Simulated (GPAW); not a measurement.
Entries from a set of simulations; values are calculated unless marked as measured.

## Core-hole calculation of the Se K edge in zinc-blende (ZnSe)₁₋ₓ(CdSe)ₓ at x = 0

The structure is cubic, space group F-43m (No. 216). Conventional cell: a = 5.668 Å, b = 5.668 Å, c = 5.668 Å, α = 90.00°, β = 90.00°, γ = 90.00°. Nearest to Zn lie 4 Se at 2.45 Å. Se has 4 Zn at 2.45 Å nearest. 16-atom zinc-blende cell, 0 of 8 Zn sites taken by Cd at random, lattice constants typed for the ends and interpolated (Vegard). Farther neighbours and most contacts between anions are not listed.

* method: X-ray absorption from dipole matrix elements to empty bands, plane-wave PAW revPBE (and 1 further level or step)
* program: GPAW 26.7.0
* settings of one run: absorber element Se, edge K, core hole XCH, cutoff 400 eV, 3×3×3 k-mesh, smearing width 0.04 eV, charge keyword -1 e, hole distance 8.016 Å, k mesh spectrum 4×4×4, empty bands 186, core width tabulated 2.33 eV
* cost: 5 runs, 9.8 min in all on 4 MPI ranks of Arm Neoverse V1, shared host (the runs of this entry)
* absorber and edge: Se K, atom 2 of the ground-state input (counted from 1)
* surroundings: 4 Zn at 2.45 Å (tetrahedral)
* highest intensity below 24 eV: 6.8 eV above the zero, height 1.47

The Se K edge of atom 2, with 4 Zn at 2.45 Å (tetrahedral), has its highest intensity of the first 24 eV at 6.8 eV above the zero, 1.5 times the mean level of the first 20 eV (Gaussian full width 2.33 eV up to 4 eV, rising linearly to 3.5 eV at 25 eV). The script folds with a Gaussian, whereas the core hole's own line is a Lorentzian, so the onset is too steep and the first peak too high.

[Hosts, paths, dates, database ids (printed as entryN), source tags and the programs' standing remarks are cut or masked in the printed files.]

[Lists of maxima count a maximum above −3 eV only where it reaches 4 % of the highest in the window and stands out from its surroundings by 2 % of it (1.5 % where it reaches 55 %); shoulders and weaker maxima are passed over, and of the rest the first, up to two pre-edge ones and the few strongest are named.]
